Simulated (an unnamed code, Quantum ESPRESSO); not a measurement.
# Quantum ESPRESSO and the unnamed code on the carriers of Na3TeCl (invented, antiperovskite type), part 2 of 5

Wanted: the same band-edge quantities of Na3TeCl (invented, antiperovskite type) from two programs at one cell.

Quantum ESPRESSO 7.5 and the unnamed code; DFT PBEsol, scalar-relativistic, plane waves, GBRV ultrasoft pseudopotentials (the session's first sound run).

So far. Step 2 (Ground state, Quantum ESPRESSO): At this level the gap is 2.54 eV on the k-mesh of the self-consistent run, which can miss the band edges.

### 3. Bands over the whole zone, Quantum ESPRESSO

Transport needs the bands over the whole zone. They are solved at fixed density on 10×10×10 points, with empty bands.

Input file nscf.in:

```
&control
  verbosity = 'high'
   calculation = 'nscf'
   prefix = 'x'
   outdir = './tmp'
   pseudo_dir = './pseudo'
/
&system
  nbnd = 31
   ibrav = 0
   nat = 5
   ntyp = 3
   ecutwfc = 45.0
   ecutrho = 270.0
   occupations = 'fixed'
/
&electrons
  diago_full_acc = .true.
  diago_thr_init = 1.0d-9
   conv_thr = 1.0d-12
   mixing_beta = 0.7
   electron_maxstep = 100
/
ATOMIC_SPECIES
 Cl     35.4500  Cl.upf
 Te    127.6000  Te.upf
 Na     22.9898  Na.upf
CELL_PARAMETERS angstrom
     5.753333132    0.000000000    0.000000000
     0.000000000    5.753333132    0.000000000
     0.000000000    0.000000000    5.753333132
ATOMIC_POSITIONS crystal
 Cl     0.000000000   0.000000000   0.000000000
 Te     0.500000000   0.500000000   0.500000000
 Na     0.500000000   0.500000000   0.000000000
 Na     0.500000000   0.000000000   0.500000000
 Na     0.000000000   0.500000000   0.500000000
K_POINTS automatic
 10 10 10 0 0 0
```

Command:

```
$ OMP_NUM_THREADS=1 mpirun -n 4 pw.x -nk 4 -in nscf.in > nscf.out
```

The log of the run:

```text
[banner, memory and clock lines left out]
Program PWSCF v.7.5

     Atomic positions and unit cell read from directory:
     ./tmp/x.save/

     Message from routine setup:
     using ibrav=0 with symmetry is DISCOURAGED, use correct ibrav instead

     G-vector sticks info

     bravais-lattice index     =            0
     lattice parameter (alat)  =      10.8722  a.u.
     unit-cell volume          =    1285.1540 (a.u.)^3
     number of atoms/cell      =            5
     number of atomic types    =            3
     number of electrons       =        40.00
     number of Kohn-Sham states=           31
     kinetic-energy cutoff     =      45.0000  Ry
     charge density cutoff     =     270.0000  Ry
     Exchange-correlation= SLA  PW   PSX  PSC
                           (   1   4  10   8   0   0   0)

     celldm(1)=  10.872224  celldm(2)=   0.000000  celldm(3)=   0.000000
     celldm(4)=   0.000000  celldm(5)=   0.000000  celldm(6)=   0.000000

     crystal axes: (cart. coord. in units of alat)
               a(1) = (   1.000000   0.000000   0.000000 )
               a(2) = (   0.000000   1.000000   0.000000 )
               a(3) = (   0.000000   0.000000   1.000000 )

     reciprocal axes: (cart. coord. in units 2 pi/alat)
               b(1) = (  1.000000  0.000000  0.000000 )
               b(2) = (  0.000000  1.000000  0.000000 )
               b(3) = (  0.000000  0.000000  1.000000 )

     PseudoPot. # 1 for Cl read from file:
     ./pseudo/Cl.upf
     Pseudo is Ultrasoft + core correction, Zval =  7.0
     Using radial grid of  909 points,  6 beta functions with:
                l(1) =   0
                l(2) =   0
                l(3) =   1
                l(4) =   1
                l(5) =   2
                l(6) =   2
     Q(r) pseudized with  8 coefficients,  rinner =    1.300   1.300   1.300
                                                       1.300   1.300

     PseudoPot. # 2 for Te read from file:
     ./pseudo/Te.upf
     Pseudo is Ultrasoft + core correction, Zval =  6.0
     Using radial grid of  891 points,  5 beta functions with:
                l(1) =   0
                l(2) =   0
                l(3) =   1
                l(4) =   1
                l(5) =   2
     Q(r) pseudized with  6 coefficients,  rinner =    1.800   1.800   1.800
                                                       1.800   1.800

     PseudoPot. # 3 for Na read from file:
     ./pseudo/Na.upf
     Pseudo is Ultrasoft, Zval =  9.0
     Using radial grid of  819 points,  5 beta functions with:
                l(1) =   0
                l(2) =   0
                l(3) =   1
                l(4) =   1
                l(5) =   2
     Q(r) pseudized with  8 coefficients,  rinner =    1.250   1.250   1.250
                                                       1.250   1.250

     atomic species   valence    mass     pseudopotential
     Cl                7.00    35.45000     Cl( 1.00)
     Te                6.00   127.60000     Te( 1.00)
     Na                9.00    22.98980     Na( 1.00)

     48 Sym. Ops., with inversion, found

   Cartesian axes

     site n.     atom                  positions (alat units)
         1        Cl     tau(   1) = (   0.0000000   0.0000000   0.0000000  )
         2        Te     tau(   2) = (   0.5000000   0.5000000   0.5000000  )
         3        Na     tau(   3) = (   0.5000000   0.5000000   0.0000000  )
         4        Na     tau(   4) = (   0.5000000   0.0000000   0.5000000  )
         5        Na     tau(   5) = (   0.0000000   0.5000000   0.5000000  )

   Crystallographic axes

     site n.     atom                  positions (cryst. coord.)
         1        Cl     tau(   1) = (  0.0000000  0.0000000  0.0000000  )
         2        Te     tau(   2) = (  0.5000000  0.5000000  0.5000000  )
         3        Na     tau(   3) = (  0.5000000  0.5000000  0.0000000  )
         4        Na     tau(   4) = (  0.5000000  0.0000000  0.5000000  )
         5        Na     tau(   5) = (  0.0000000  0.5000000  0.5000000  )

     number of k points=    56
                       cart. coord. in units 2pi/alat
        k(    1) = (   0.0000000   0.0000000   0.0000000), wk =   0.0020000
        k(    2) = (   0.0000000   0.0000000   0.1000000), wk =   0.0120000
        k(    3) = (   0.0000000   0.0000000   0.2000000), wk =   0.0120000
        k(    4) = (   0.0000000   0.0000000   0.3000000), wk =   0.0120000
        k(    5) = (   0.0000000   0.0000000   0.4000000), wk =   0.0120000
        k(    6) = (   0.0000000   0.0000000  -0.5000000), wk =   0.0060000
        [...]

                       cryst. coord.
        k(    1) = (   0.0000000   0.0000000   0.0000000), wk =   0.0020000
        k(    2) = (   0.0000000   0.0000000   0.1000000), wk =   0.0120000
        k(    3) = (   0.0000000   0.0000000   0.2000000), wk =   0.0120000
        k(    4) = (   0.0000000   0.0000000   0.3000000), wk =   0.0120000
        k(    5) = (   0.0000000   0.0000000   0.4000000), wk =   0.0120000
        k(    6) = (   0.0000000   0.0000000  -0.5000000), wk =   0.0060000
        [...]

     Dense  grid:    96177 G-vectors     FFT dimensions: (  60,  60,  60)

     Smooth grid:    52299 G-vectors     FFT dimensions: (  48,  48,  48)

     The potential is recalculated from file :
     ./tmp/x.save/charge-density

     negative rho (up, down):  1.470E-02 0.000E+00
     Starting wfcs are   23 randomized atomic wfcs +    8 random wfcs

     Band Structure Calculation
     Davidson diagonalization with overlap

     Computing kpt #:     1  of    14 on this pool

     Computing kpt #:     2  of    14 on this pool

     Computing kpt #:     3  of    14 on this pool

     Computing kpt #:     4  of    14 on this pool

     Computing kpt #:     5  of    14 on this pool

     Computing kpt #:     6  of    14 on this pool

     Computing kpt #:     7  of    14 on this pool

     Computing kpt #:     8  of    14 on this pool

     Computing kpt #:     9  of    14 on this pool

     Computing kpt #:    10  of    14 on this pool

     Computing kpt #:    11  of    14 on this pool

     Computing kpt #:    12  of    14 on this pool

     Computing kpt #:    13  of    14 on this pool

     Computing kpt #:    14  of    14 on this pool

     ethr =  1.00E-09,  avg # of iterations = 39.2

     End of band structure calculation

          k = 0.0000 0.0000 0.0000 (  6619 PWs)   bands (ev):

   -50.9161 -50.9155 -50.9155 -23.0156 -23.0156 -23.0156 -23.0131 -23.0131
   -23.0131 -22.9846 -22.9846 -22.9846 -12.3755  -9.0849  -0.9643  -0.9643
    -0.9643  -0.2986  -0.2986  -0.2986   2.2455   4.4177   4.4177   6.9499
     6.9499   6.9499   7.7908   7.7908   7.7908   8.6941   8.6941

          k = 0.0000 0.0000 0.1000 (  6567 PWs)   bands (ev):

   -50.9161 -50.9155 -50.9155 -23.0155 -23.0155 -23.0155 -23.0131 -23.0131
   -23.0131 -22.9847 -22.9846 -22.9846 -12.3752  -9.0801  -0.9815  -0.9513
    -0.9513  -0.3822  -0.3109  -0.3109   2.3702   4.4618   4.5023   6.7608
     6.7608   6.9804   7.6341   7.8243   7.8243   8.0502   8.9177

          k = 0.0000 0.0000 0.2000 (  6559 PWs)   bands (ev):

   -50.9161 -50.9156 -50.9155 -23.0153 -23.0153 -23.0152 -23.0132 -23.0132
   -23.0131 -22.9852 -22.9847 -22.9847 -12.3743  -9.0674  -1.0255  -0.9146
    -0.9146  -0.5754  -0.3459  -0.3459   2.6898   4.5927   4.7001   6.4369
     6.4369   7.0674   7.3372   7.3438   7.7706   7.7706   9.3699

          k = 0.0000 0.0000 0.3000 (  6555 PWs)   bands (ev):

   -50.9160 -50.9156 -50.9155 -23.0149 -23.0149 -23.0149 -23.0134 -23.0134
   -23.0131 -22.9858 -22.9849 -22.9849 -12.3733  -9.0515  -1.0783  -0.8610
    -0.8610  -0.7789  -0.3974  -0.3974   3.1085   4.8053   4.8295   6.1653
     6.1653   6.7027   7.1933   7.2425   7.6573   7.6573   9.6933

     [... levels at further points cut ...]
          k =-0.5000-0.5000-0.5000 (  6488 PWs)   bands (ev):

   -50.9157 -50.9157 -50.9157 -23.0177 -23.0177 -23.0177 -23.0099 -23.0099
   -23.0099 -23.0026 -22.9784 -22.9784 -12.3671  -8.9252  -0.9881  -0.9881
    -0.9881  -0.9264  -0.9264  -0.9264   4.6172   4.6172   4.6172   6.5312
     6.5312   6.5312   7.0242   7.8360   8.7637   8.7637  11.2342

     highest occupied, lowest unoccupied level (ev):    -0.2986    2.2455

     XML data file, pseudopotentials, collected wavefunctions
```

Numbers from this step:

* gap on the band mesh: 2.544 eV

(Part 2 of 5 ends here.)

[Launcher and loader lines and one remark on files are left out of these logs.]

[Logs are printed without paths, hosts, clocks, repeated set-up lines and the standing remarks that a program may print on its own settings, such as how far it seeks lower states.]

[Hosts, paths, dates, database ids (printed as entryN), source tags and the programs' standing remarks are cut or masked in the printed files.]
